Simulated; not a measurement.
## 3-layer H-SiC-H chair (AA) in a perpendicular field

What dipole does a perpendicular field induce in the 3-layer H-SiC-H chair (AA), and does the gap follow? A positive field points along +c.

Method: plane-wave DFT, PBE-D3(BJ), built-in PAW.

## 1. Starting point

The cell holds 12 atoms: 6 H, 3 C and 3 Si. Cell: a = 3.086 Å, b = 3.085 Å, c = 58.840 Å, α = 90.0°, β = 90.0°, γ = 120.0°. Regions: layer 1: H-SiC-H chair, 4 atoms (2 H, 1 C and 1 Si); layer 2: H-SiC-H chair, 4 atoms (2 H, 1 C and 1 Si); layer 3: H-SiC-H chair, 4 atoms (2 H, 1 C and 1 Si). Vacuum lies along c.

## 2. Relaxation

The starting cell is a guess, so the in-plane lattice and the atoms are relaxed first, with the slab cut off from its images along the normal.

Contents of input.yaml:

```yaml
crystal:
  lattice:
    - [3.0855, 0.0, 0.0]
    - [-1.54275, 2.6721213834, 0.0]
    - [0.0, 0.0, 58.8399999985]
  atoms:
    - { symbol: H, position: [0.6666666667, 0.3333333333, 0.3815431679] }
    - { symbol: C, position: [0.6666666667, 0.3333333333, 0.3997280762] }
    - { symbol: Si, position: [0.3333333333, 0.6666666667, 0.4103217766] }
    - { symbol: H, position: [0.3333333333, 0.6666666667, 0.4344550193] }
    - { symbol: H, position: [0.6666666667, 0.3333333333, 0.4735440743] }
    - { symbol: C, position: [0.6666666667, 0.3333333333, 0.4917289826] }
    - { symbol: Si, position: [0.3333333333, 0.6666666667, 0.502322683] }
    - { symbol: H, position: [0.3333333333, 0.6666666667, 0.5264559257] }
    - { symbol: H, position: [0.6666666667, 0.3333333333, 0.5655449807] }
    - { symbol: C, position: [0.6666666667, 0.3333333333, 0.583729889] }
    - { symbol: Si, position: [0.3333333333, 0.6666666667, 0.5943235894] }
    - { symbol: H, position: [0.3333333333, 0.6666666667, 0.6184568321] }
  periodic: [true, true, false]
kpoints:
  mp_grid: { grid: [12, 12, 1] }
hamiltonian:
  xc: pbe
  dispersion: d3bj
scf:
  occupations: { method: fermi_dirac, width: 0.05 }
  convergence: { dr2_threshold: 1.0e-09 }
relax:
  f_tol: 0.004
  max_steps: 90
  cell: {}
output:
  write_potential: true
  write_density: true
  volumetric_format: npy
```

Started as:

```console
$ dft run input.yaml --threads 2 --pin off --max-ram 3072MiB --backend cpu --events-out ev --progress --plain --runs-dir out
```

Numbers of over 12 decimals in the logs are rounded to 6 here.

What it wrote:

```text
Warning: relax.cell: scf.convergence.dr2_threshold = 1e-9 eV is looser than the 2.09378919291e-10 eV advised for a relaxation that steers and ends on the stress (1e-10 eV for each atom of the cell: 12, times the square of relax.cell.stress_2d_tol = 0.05 N/m over 23.9 Å (the atoms' height at the walk's start and 5 Å past either face), 2.089e-2 GPa, over a crystal's default 0.05). What an SCF threshold leaves in a stress goes as its square root, and in the free energy as the threshold itself, and one threshold admits the most on a small cell: [figures from the program's tests cut] Set scf.convergence.dr2_threshold to 2.09378919291e-10 eV or tighter. [rest of the remark cut]
Engine: dft, x86_64-unknown-linux-gnu
Pseudopotentials: kind: paw
Pseudopotential: H, paw, valence charge 1, recommended cutoff 420 eV (normal), H.paw
Pseudopotential: C, paw, valence charge 4, recommended cutoff 420 eV (normal), C.paw
Pseudopotential: Si, paw, valence charge 4, recommended cutoff 420 eV (normal), Si.paw
Functional definition: PBE
  parameter kappa = 0.804
  parameter beta = 0.066725
  exchange = pbe_x(kappa = kappa, mu = beta*pi^2/3)
  correlation = pbe_c(beta = beta)
Crystal: 12 atoms, lattice volume = 485.126 Å³
Basis set: ecut = 420 eV, 9449 PW (Γ), exchange–correlation on 48×48×800 points (8 copies of the dense FFT grid, shifted against one another)
Bands: 27, of which v1, the nominal top of the filled ones, is band 15 counted from 1 (14 counted from 0)
Symmetry: 6 space group operations
Space group: P3m1 (ITA 156), of the structure as read, at distance tolerance 7.9e-5 Å
k-points: 19 of 144 (time reversal used)
Non-local potential: H, projectors of the file, l = 0: 2, l = 1: 1
Non-local potential: C, projectors of the file, l = 0: 2, l = 1: 2, l = 2: 1
Non-local potential: Si, projectors of the file, l = 0: 2, l = 1: 2, l = 2: 2
PAW form: soft (Blöchl's): semilocal exchange-correlation on the pseudo side does not see the compensation charge
PAW one-centre angular grid: H, 110 points (default); XC on 64 Gauss nodes
PAW one-centre angular grid: C, 110 points (default); XC on 64 Gauss nodes
PAW one-centre angular grid: Si, 110 points (default); XC on 64 Gauss nodes
Initial density: superposition of atomic densities (neutral atoms: chi_scale 0, normalization atom), corrected by the library's trained network
Initial wavefunctions: pseudopotential atomic-orbital guess
Functional: x = pbe(κ = 0.804, μ = 0.219515), c = pbe(β = 0.066725)
SCF iter   1: F=—  HF=-2757.981180 eV  |F-HF|=—  |Δ(HF+E_count)|=         —  Δρ=1.81e-3  dr2=5.66e-2  ethr=1.77e-3  ⟨swp⟩=12.4  Hψ=4481  notcnv=0  defer=27
preconditioner: auto → Resta (q_TF=auto, 1.716 Å⁻¹)  ε∞=1.6  [insulator: Δε(μ)=2.915 eV  Ē_g=11.932 eV  σ=0.050 eV  W_gap=1.00  n_scr=32 (ndim 8)  ℏωp=9.2 eV  f_vac=0.715  D(μ)=0.00/eV (n_scr^D=0)  ε∞_Penn≈1.6  vacuum switching on, ρ_ref=1.0e-2 e/Å³]
SCF iter   2: F=—  HF=-2757.964055 eV  |F-HF|=—  |Δ(HF+E_count)|=   1.71e-2  Δρ=8.72e-4  dr2=1.26e-2  ethr=1.89e-4  ⟨swp⟩=4.5  Hψ=1108  notcnv=0  defer=119
SCF iter   3: F=—  HF=-2757.960696 eV  |F-HF|=—  |Δ(HF+E_count)|=   3.36e-3  Δρ=5.10e-4  dr2=4.46e-3  ethr=4.20e-5  ⟨swp⟩=5.3  Hψ=1268  notcnv=0  defer=107
SCF iter   4: F=—  HF=-2757.959770 eV  |F-HF|=—  |Δ(HF+E_count)|=   9.26e-4  Δρ=1.61e-4  dr2=1.90e-4  ethr=1.49e-5  ⟨swp⟩=2.2  Hψ=705  notcnv=0  defer=107
SCF iter   5: F=—  HF=-2757.959772 eV  |F-HF|=—  |Δ(HF+E_count)|=   1.43e-6  Δρ=5.03e-5  dr2=1.47e-5  ethr=6.33e-7  ⟨swp⟩=3.3  Hψ=812  notcnv=0  defer=107
SCF iter   6: F=—  HF=-2757.959841 eV  |F-HF|=—  |Δ(HF+E_count)|=   6.91e-5  Δρ=1.52e-5  dr2=1.37e-6  ethr=4.89e-8  ⟨swp⟩=2.9  Hψ=818  notcnv=0  defer=107
SCF iter   7: F=—  HF=-2757.959810 eV  |F-HF|=—  |Δ(HF+E_count)|=   3.05e-5  Δρ=4.83e-6  dr2=1.86e-7  ethr=4.55e-9  ⟨swp⟩=3.3  Hψ=884  notcnv=0  defer=107
SCF iter   8: F=—  HF=-2757.959810 eV  |F-HF|=—  |Δ(HF+E_count)|=   4.85e-8  Δρ=1.86e-6  dr2=1.38e-8  ethr=6.20e-10  ⟨swp⟩=3.2  Hψ=807  notcnv=0  defer=107
SCF iter   9: F=-2757.959810 eV  HF=-2757.959810 eV  |F-HF|=8.17e-10  |Δ(HF+E_count)|=   9.95e-9  Δρ=4.41e-7  dr2=6.12e-10  ethr=3.33e-12  ⟨swp⟩=9.5  Hψ=3653  notcnv=0
SCF 1 converged in 9 iterations: F = -2757.959810 eV  dr2 = 6.12e-10
  greatest PAW one-centre occupation: 0.649 electrons in one spin orbital (limit 2), on the C atom at site 5 (counted from 0), in its partial waves of l = 0
relax step   1: F+E_penalty+E_count = -2757.95981037 eV  Δ(F+E_penalty+E_count) = +0.000e0 eV  max|allowed force component| = 2.151e0 eV/Å  Δτ_max = 0.0000 Å  P = +1.802 N/m  Ω = 485.126 Å³  fix = [c, alpha, beta]  reactions: c +0.000 N/m  (9 SCF iters, accepted)
Crystal: 12 atoms, lattice volume = 493.938 Å³
Basis set: ecut = 420 eV, 9569 PW (Γ), exchange–correlation on 48×48×800 points (8 copies of the dense FFT grid, shifted against one another)
Initial density: handed on by an earlier stage of this run
Initial wavefunctions: those handed on with the density
iter 1 solved again at ethr=2.64e-3 eV; its pass at ethr=3.10e-3 eV (dr2=7.92e-1 eV) is discarded
SCF iter   1: F=—  HF=-2758.368442 eV  |F-HF|=—  |Δ(HF+E_count)|=         —  Δρ=1.34e-2  dr2=8.16e-1  ethr=2.64e-3  ⟨swp⟩=1.8  Hψ=3922  notcnv=0
preconditioner: auto → Resta (q_TF=auto, 1.711 Å⁻¹)  ε∞=1.6  [insulator: Δε(μ)=1.178 eV  Ē_g=11.389 eV  σ=0.050 eV  W_gap=1.00  n_scr=32 (ndim 8)  ℏωp=9.2 eV  f_vac=0.731  D(μ)=0.00/eV (n_scr^D=0)  ε∞_Penn≈1.6  vacuum switching on, ρ_ref=9.4e-3 e/Å³]
SCF iter   2: F=—  HF=-2758.234592 eV  |F-HF|=—  |Δ(HF+E_count)|=   1.34e-1  Δρ=4.94e-3  dr2=4.48e-1  ethr=2.64e-3  ⟨swp⟩=4.2  Hψ=1694  notcnv=0  defer=95
preconditioner: auto → LDOS  [metal: Δε(μ)=0.105 eV  Ē_g=10.879 eV  σ=0.050 eV  W_gap=0.47  n_scr=32 (ndim 8)  ℏωp=9.2 eV  f_vac=0.728  D(μ)=0.76/eV (n_scr^D=8)  β→1.0]
SCF iter   3: F=—  HF=-2758.207344 eV  |F-HF|=—  |Δ(HF+E_count)|=   2.72e-2  Δρ=1.92e-3  dr2=1.77e-2  ethr=1.49e-3  ⟨swp⟩=3.3  Hψ=992  notcnv=0  defer=95
SCF iter   4: F=—  HF=-2758.211165 eV  |F-HF|=—  |Δ(HF+E_count)|=   3.82e-3  Δρ=1.20e-3  dr2=2.40e-2  ethr=5.91e-5  ⟨swp⟩=3.4  Hψ=1072  notcnv=0  defer=97
SCF iter   5: F=—  HF=-2758.206446 eV  |F-HF|=—  |Δ(HF+E_count)|=   4.72e-3  Δρ=2.67e-4  dr2=5.19e-3  ethr=5.91e-5  ⟨swp⟩=3.2  Hψ=1070  notcnv=0  defer=98
SCF iter   6: F=—  HF=-2758.206036 eV  |F-HF|=—  |Δ(HF+E_count)|=   4.10e-4  Δρ=1.16e-4  dr2=2.59e-3  ethr=1.73e-5  ⟨swp⟩=2.7  Hψ=568  notcnv=0  defer=98
SCF iter   7: F=—  HF=-2758.206030 eV  |F-HF|=—  |Δ(HF+E_count)|=   5.68e-6  Δρ=1.01e-4  dr2=1.88e-3  ethr=8.62e-6  ⟨swp⟩=2.1  Hψ=560  notcnv=0  defer=98
[...]
relax step   5: F+E_penalty+E_count = -2758.26746450 eV  Δ(F+E_penalty+E_count) = -3.956e-3 eV  max|allowed force component| = 1.060e-1 eV/Å  Δτ_max = 0.1574 Å  P = +0.019 N/m  Ω = 492.298 Å³  energy of the carried Pulay correction = -3.048e-3 eV  fix = [c, alpha, beta]  reactions: c +0.000 N/m  (15 SCF iters, accepted)
[...]
relax step   6: F+E_penalty+E_count = -2758.26322375 eV  Δ(F+E_penalty+E_count) = +4.241e-3 eV  max|allowed force component| = 3.325e-1 eV/Å  Δτ_max = 0.0184 Å  P = -0.490 N/m  Ω = 492.163 Å³  energy of the carried Pulay correction = -2.991e-3 eV  fix = [c, alpha, beta]  (10 SCF iters, rejected (line search))
[...]
relax step   7: F+E_penalty+E_count = -2758.26832206 eV  Δ(F+E_penalty+E_count) = -8.576e-4 eV  max|allowed force component| = 8.097e-3 eV/Å  Δτ_max = 0.0090 Å  P = -0.050 N/m  Ω = 492.330 Å³  energy of the carried Pulay correction = -3.062e-3 eV  fix = [c, alpha, beta]  reactions: c -0.000 N/m  (11 SCF iters, accepted)
[...]
relax step   8: F+E_penalty+E_count = -2758.26841933 eV  Δ(F+E_penalty+E_count) = -9.727e-5 eV  max|allowed force component| = 1.033e-3 eV/Å  Δτ_max = 0.0183 Å  P = -0.011 N/m  Ω = 492.242 Å³  energy of the carried Pulay correction = -3.024e-3 eV  fix = [c, alpha, beta]  reactions: c -0.000 N/m  (9 SCF iters, accepted)
Initial wavefunctions: pseudopotential atomic-orbital guess (no wavefunctions were taken with the density)
iter 1 solved again at ethr=8.51e-7 eV; its pass at ethr=3.10e-3 eV (dr2=2.55e-4 eV) is discarded
SCF iter   1: F=—  HF=-2758.269811 eV  |F-HF|=—  |Δ(HF+E_count)|=         —  Δρ=6.89e-5  dr2=1.14e-6  ethr=8.51e-7  ⟨swp⟩=6.1  Hψ=7041  notcnv=0  defer=3
preconditioner: auto → Resta (q_TF=auto, 1.712 Å⁻¹)  ε∞=1.7  [insulator: Δε(μ)=0.395 eV  Ē_g=11.179 eV  σ=0.050 eV  W_gap=0.96  n_scr=32 (ndim 8)  ℏωp=9.2 eV  f_vac=0.738  D(μ)=0.02/eV (n_scr^D=0)  ε∞_Penn≈1.7  vacuum switching on, ρ_ref=9.1e-3 e/Å³]
SCF iter   2: F=—  HF=-2758.270918 eV  |F-HF|=—  |Δ(HF+E_count)|=   1.11e-3  Δρ=3.46e-5  dr2=5.43e-7  ethr=3.79e-9  ⟨swp⟩=3.9  Hψ=1276  notcnv=0
SCF iter   3: F=—  HF=-2758.271457 eV  |F-HF|=—  |Δ(HF+E_count)|=   5.38e-4  Δρ=1.21e-5  dr2=2.42e-7  ethr=1.81e-9  ⟨swp⟩=3.0  Hψ=915  notcnv=0
SCF iter   4: F=—  HF=-2758.271597 eV  |F-HF|=—  |Δ(HF+E_count)|=   1.41e-4  Δρ=1.79e-6  dr2=1.74e-7  ethr=8.08e-10  ⟨swp⟩=3.9  Hψ=1001  notcnv=0  defer=4
SCF iter   5: F=—  HF=-2758.271602 eV  |F-HF|=—  |Δ(HF+E_count)|=   4.93e-6  Δρ=9.29e-7  dr2=5.39e-8  ethr=5.81e-10  ⟨swp⟩=1.4  Hψ=532  notcnv=0  defer=4
SCF iter   6: F=—  HF=-2758.271605 eV  |F-HF|=—  |Δ(HF+E_count)|=   2.70e-6  Δρ=2.25e-7  dr2=2.26e-9  ethr=1.80e-10  ⟨swp⟩=2.7  Hψ=718  notcnv=0  defer=4
SCF iter   7: F=-2758.271605 eV  HF=-2758.271605 eV  |F-HF|=3.53e-9  |Δ(HF+E_count)|=   1.51e-8  Δρ=1.37e-7  dr2=4.76e-10  ethr=3.33e-12  ⟨swp⟩=25.0  Hψ=5342  notcnv=0
SCF 9 converged in 7 iterations: F = -2758.271605 eV  dr2 = 4.76e-10
relax step   9: F+E_penalty+E_count = -2758.27160502 eV  Δ(F+E_penalty+E_count) = -3.186e-3 eV  max|allowed force component| = 1.298e-3 eV/Å  Δτ_max = 0.0000 Å  P = +0.032 N/m  Ω = 492.242 Å³  fix = [c, alpha, beta]  reactions: c +0.000 N/m  stress off target by 3.17e-2 N/m on what of the cell is left free  SCF on the basis re-selected at this cell (its energy is not comparable with the rows above)  (7 SCF iters)
basis re-selected at this cell: Δ(F+E_penalty+E_count) = -3.186e-3 eV, ΔP = +0.043 N/m vs the last step (what re-selecting the basis moved, of the pressure what is left beyond the Pulay correction that the steps carried, after the strain that the cell walked since its last selection, with what the two solves' SCF thresholds leave and, on support functions, any second-order correction that the steps lacked; it is no m [...]
WARN: The output density's exchange-correlation potential varies sharply where the density is thin. Do not read a vacuum level from v_tot or v_xc, or from such a field of the output density. On a cell that repeats whose density bears no net charge and no dipole along the vacuum's axis use v_es (v_loc + v_h of the components); under efield.dipole_correction with no amplitude use v_es + v_field, which holds any externa [...]
SCF converged after 7 iterations
Free energy (F): -2758.271605 eV
Harris-Foulkes:  -2758.271605 eV  (|F-HF|=3.53e-9)
Internal energy: -2758.271334 eV  (E = F + TS)
E sigma→0 (E₀):  -2758.271470 eV
Entropy (-TS):   -0.000271 eV (-0.023 meV/atom)
Fermi energy:    -3.501672 eV
--- Per-component energies (eV) ---
  E_band       = -318.725209
  E_kinetic    = 484.278456
  E_local      = -98655.330706  (includes V_loc(G=0)·N_el)
  E_nonlocal   = 166.897513
  E_hartree    = 49055.584193
  E_xc         = -367.735881
  E_vxc        = -393.684597  (∫ρ·V_xc dr)
  E_paw        = -1839.897860  (= ΣΔE_a)
  E_vpaw       = -32.049706  (= ΣTr[D̂ρ^β])
  E_aug_tail   = -0.007751  (compensation charges beyond the density's cutoff)
  E_ewald      = 48399.252006
  E_disp       = -1.311303  (pairwise vdW)
  E_smearing   = -0.000271  (= −TS)
  E_closure    = 0.000000  (closes the sum)
  Σ components = -2758.271605   (vs F -2758.271605, Δ=0.00e0)
--- Forces (eV/Å), atoms counted from 1 ---
  atom   1  H      0.00000000    -0.00000000     0.00083875
  atom   2  C      0.00000000     0.00000000    -0.00098834
  atom   3  Si    -0.00000000    -0.00000000     0.00127738
  atom   4  H      0.00000000     0.00000000    -0.00052953
  atom   5  H      0.00000000    -0.00000000     0.00062104
  atom   6  C      0.00000000     0.00000000    -0.00121964
  atom   7  Si    -0.00000000    -0.00000000     0.00114854
  atom   8  H      0.00000000     0.00000000    -0.00054341
  atom   9  H      0.00000000     0.00000000     0.00048401
  atom  10  C      0.00000000     0.00000000    -0.00129622
  atom  11  Si     0.00000000    -0.00000000     0.00121149
  atom  12  H      0.00000000     0.00000000    -0.00097760
  max |Σ_I F_I| component: 2.65e-5 eV/Å
--- 2D stress c σ (N/m, compression-positive) ---
        0.031668       0.000000      -0.000000
        0.000000       0.031668      -0.000000
       -0.000000      -0.000000       0.000000
  P = ½ c Tr σ = 0.0317 N/m
--- Band table (eV; the first three rows and the last of 19) ---
  k-point 0: bands = [... 11 lower, -5.3891, -5.3891, -3.7112, -3.7112, -3.3144, -2.4713, -1.9789, -1.2372, ... 8 higher]
  k-point 1: bands = [... 11 lower, -5.8754, -5.5355, -4.2684, -3.8575, -3.1887, -2.3292, -1.8384, -1.0871, ... 8 higher]
  k-point 2: bands = [... 11 lower, -5.8990, -5.8953, -5.4617, -4.2172, -2.8305, -1.9063, -1.4275, -0.9247, ... 8 higher]
  k-point 18: bands = [... 11 lower, -8.2496, -7.6775, -7.5703, -5.8352, -1.8667, -0.1726, -0.0574, 0.0745, ... 8 higher]
  the weakly bound empty levels are not read free of the cell's end (no_gap_told)
--- Relaxed structure (8 steps of the walk, 7 accepted, 1 SCFs on fresh bases) ---
  F+E_penalty+E_count = -2758.27160502 eV   max|allowed force component| = 1.298e-3 eV/Å   (the final SCF, on the basis selected at the relaxed cell)
  cell:  # Å, volume = 492.2416 Å³
    - [3.108046, 0, 0]
    - [-1.554023, 2.691647, 0]
    - [0, 0, 58.8399999985]
  atoms:
    - { symbol: H, position: [0.666667, 0.333333, 0.391144] }
    - { symbol: C, position: [0.666667, 0.333333, 0.409945] }
    - { symbol: Si, position: [0.333333, 0.666667, 0.419756] }
    - { symbol: H, position: [0.333333, 0.666667, 0.445143] }
    - { symbol: H, position: [0.666667, 0.333333, 0.473192] }
    - { symbol: C, position: [0.666667, 0.333333, 0.491972] }
    - { symbol: Si, position: [0.333333, 0.666667, 0.501754] }
    - { symbol: H, position: [0.333333, 0.666667, 0.527140] }
    - { symbol: H, position: [0.666667, 0.333333, 0.555194] }
    - { symbol: C, position: [0.666667, 0.333333, 0.573972] }
    - { symbol: Si, position: [0.333333, 0.666667, 0.583761] }
    - { symbol: H, position: [0.333333, 0.666667, 0.609182] }
```

Run time: 1.8 min. Hardware: 2 threads of AMD EPYC 7B13 (Zen 3), shared host; peak memory 0.79 GiB.

Relaxation path:

| step | energy less that of the first step (eV) | largest force component (eV/Å) | volume (Å³) |
| --- | --- | --- | --- |
| 1 | 0.0000 | 2.1510 | 485.13 |
| 2 | -0.2459 | 0.5277 | 493.94 |
| 3 | -0.2945 | 0.0874 | 492.49 |
| 4 | -0.3037 | 0.0981 | 492.69 |
| 5 | -0.3077 | 0.1060 | 492.30 |
| 6 | -0.3034 | 0.3325 | 492.16 |
| 7 | -0.3085 | 0.0081 | 492.33 |
| 8 | -0.3086 | 0.0010 | 492.24 |
| 9* | -0.3118 | 0.0013 | 492.24 |

Relaxation steps marked * repeat the geometry before them on a plane-wave basis chosen anew for their cell, so energy and pressure can jump there. Relaxation step 6 was tried and not accepted.

Forces are held to the 6 operations that the run works with; a distortion that breaks them can't arise in this run.

| cell as run | before | after | change |
| --- | --- | --- | --- |
| a (Å) | 3.086 | 3.108 | +0.7 % |
| b (Å) | 3.085 | 3.108 | +0.7 % |

The atoms that moved most (Å, along periodic axes as changes of fractional coordinates times the final cell, across vacuum about the mean position):

| atom | dx | dy | dz | length |
| --- | --- | --- | --- | --- |
| H4 | 0.000 | 0.000 | 0.629 | 0.629 |
| Si11 | 0.000 | 0.000 | -0.622 | 0.622 |
| H9 | 0.000 | 0.000 | -0.609 | 0.609 |
| C2 | 0.000 | 0.000 | 0.601 | 0.601 |
| C10 | 0.000 | 0.000 | -0.574 | 0.574 |
| H1 | 0.000 | 0.000 | 0.565 | 0.565 |
| Si3 | 0.000 | 0.000 | 0.555 | 0.555 |
| H12 | 0.000 | 0.000 | -0.546 | 0.546 |

The relaxed structure:

```cif
data_structure
_symmetry_space_group_name_H-M 'P 1'
_symmetry_Int_Tables_number 1
_cell_length_a 3.1080
_cell_length_b 3.1080
_cell_length_c 58.8400
_cell_angle_alpha 90.000
_cell_angle_beta 90.000
_cell_angle_gamma 120.000
_cell_volume 492.24
loop_
_atom_site_label
_atom_site_type_symbol
_atom_site_fract_x
_atom_site_fract_y
_atom_site_fract_z
_atom_site_occupancy
H1 H 0.66667 0.33333 0.39114 1
C2 C 0.66667 0.33333 0.40995 1
Si3 Si 0.33333 0.66667 0.41976 1
H4 H 0.33333 0.66667 0.44514 1
H5 H 0.66667 0.33333 0.47319 1
C6 C 0.66667 0.33333 0.49197 1
Si7 Si 0.33333 0.66667 0.50175 1
H8 H 0.33333 0.66667 0.52714 1
H9 H 0.66667 0.33333 0.55519 1
C10 C 0.66667 0.33333 0.57397 1
Si11 Si 0.33333 0.66667 0.58376 1
H12 H 0.33333 0.66667 0.60918 1
```

This step gave:

```
energy at zero smearing : -2758.2715 eV
```

The lattice constant a goes from 3.086 to 3.108 Å.

(Continued in part 2 of 4.)

[Logs are printed without paths, hosts, clocks, repeated set-up lines and the standing remarks that a program may print on its own settings, such as how far it seeks lower states.]

[Hosts, paths, dates, database ids (printed as entryN), source tags and the programs' standing remarks are cut or masked in the printed files.]

[Maps of the electrostatic potential energy from the program leave out the sawtooth potential of an applied field or a dipole correction, so their vacuum need not be flat; planar profiles and work functions include it.]
